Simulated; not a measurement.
Records of electronic-structure calculations.

```xyz
8
Lattice="4.859 0.000 0.000 -2.430 4.208 0.000 0.000 0.000 23.200" Properties=species:S:1:pos:R:3 subject="From HSE06 to G0W0: C3N (honeycomb, ordered)" method="G0W0 on HSE06, plane waves, PAW; PAW set soft_1 (and 1 further level or step)" program="unnamed code" settings_of_one_run="cutoff 420 eV, 3×3×1 k-mesh, PAW set soft 1, empty bands 151, screening cutoff 27 eV, screening contour deformation, QP bands (v2, c2)" cost="2 runs, 2.8 min in all on 4 threads of Arm Neoverse V1, shared host (the runs of this entry)" notes="In doubt: masses and optical values from hybrid runs of this build are listed as unsure (in some of the runs), which bears on the screening that GW takes from such a start. Values taken over the cell’s volume include its vacuum. The structure was relaxed with PBE. Limits: coarse mesh for a sheet. No second run with other bands and screening cutoff is shown, so the distance to the basis limit is not known. On another start, G0W0@PBE runs of this series (3×3×1 mesh, soft_1 PAW; not shown as steps) give 1.251 eV with 70 bands and 13.5 eV, 1.161 eV with 168 bands and 27 eV, 1.104 eV with 342 bands and 45 eV and 1.116 eV with 614 bands and 67.5 eV. The program doubts an edge level of G0W0@PBE with 70 bands (3×3×1, soft_1 PAW). For the G0W0 step: the program marks 1 of the 12 corrected levels as in doubt (Z outside unit interval, energies apart, Σc rises), neither edge state among them." hse06_gap_over_mesh_and_listed_points="1.068 eV, from k = (0.500, 0.000, 0.000) to k = Γ" g0w0_hse06_gap_over_all_3_irreducible_mesh_points="1.865 eV, from k = (0.000, 0.333, 0.000) to k = Γ" gw_settings="3×3×1 mesh, 151 empty bands, screening to 27 eV, PAW set soft_1 files" known_limits="finite bands, screening cutoff and k mesh; no spin-orbit coupling in G0W0; screening cutoff under 40 eV"
N     0.000    2.806   11.600
N     2.430    1.403   11.600
C     0.000    1.403   11.600
C     1.215    0.701   11.600
C    -1.215    3.507   11.600
C     3.645    0.701   11.600
C     1.215    3.507   11.600
C     2.430    2.806   11.600
```

```xyz
8
Lattice="4.859 0.000 0.000 -2.430 4.208 0.000 0.000 0.000 23.200" Properties=species:S:1:pos:R:3 subject="C3N (honeycomb, ordered): band gap by G0W0 on PBE" method="DFT, PBE, plane waves, PAW; PAW set soft_1 (and 1 further level or step)" program="unnamed code" settings_of_one_run="cutoff 420 eV, 6×6×1 k-mesh, smearing width 0.02 eV, PAW set soft 1" cost="2 runs, 35 s in all on 4 threads of Arm Neoverse V1, shared host (the runs of this entry)" notes="The program’s warnings: xc potential rough in thin density. The structure was relaxed with PBE. From 70 bands and 13.5 eV to 614 bands and 67.5 eV the gap moves by 1.116 − 1.251 = −0.135 eV (rung by rung 1.251, 1.161, 1.104, 1.116 eV); bands and screening cutoff rise together, so their parts are not told apart. An edge row is in doubt in the run with 168 bands, so no limit is drawn and it is not known. With the 6×6×1 mesh in place of the 3×3×1 mesh and all else as in the G0W0@PBE row with 168 bands, the gap differs by 1.100 − 1.161 = −0.061 eV, and that of the start by 0.400 − 0.610 = −0.210 eV; an edge lies at another k point, so this need not be the shift of one pair of states. The program doubts an edge level of G0W0@PBE with 168 bands (6×6×1, soft_1 PAW). For the G0W0 step: the program marks 2 of the 12 corrected levels as in doubt (energies apart), neither edge state among them." pbe_gap_over_mesh_and_path="0.400 eV, from k = (0.500, 0.000, 0.000) to k = Γ" g0w0_pbe_gap_over_all_3_irreducible_mesh_points="1.104 eV, from k = (0.000, 0.333, 0.000) to k = Γ" gw_settings="3×3×1 mesh, 325 empty bands, screening to 45 eV, PAW set soft_1 files" known_limits="finite bands, screening cutoff and k mesh; no spin-orbit coupling in G0W0; screening cutoff under 40 eV in some runs"
N     0.000    2.806   11.600
N     2.430    1.403   11.600
C     0.000    1.403   11.600
C     1.215    0.701   11.600
C    -1.215    3.507   11.600
C     3.645    0.701   11.600
C     1.215    3.507   11.600
C     2.430    2.806   11.600
```

[Paths, hosts, dates, memory and timing lines, banners, echoed tables and standing remarks are left out of the program output.]

[Logs are printed without paths, hosts, clocks, repeated set-up lines and the standing remarks that a program may print on its own settings, such as how far it seeks lower states.]

[Runs of the session that timed out or met a known fault of the program may be left out.]

[Cells called generated may have been cut or substituted from an entry of the Crystallography Open Database or the Materials Project.]

[Hosts, paths, dates, database ids (printed as entryN), source tags and the programs' standing remarks are cut or masked in the printed files.]
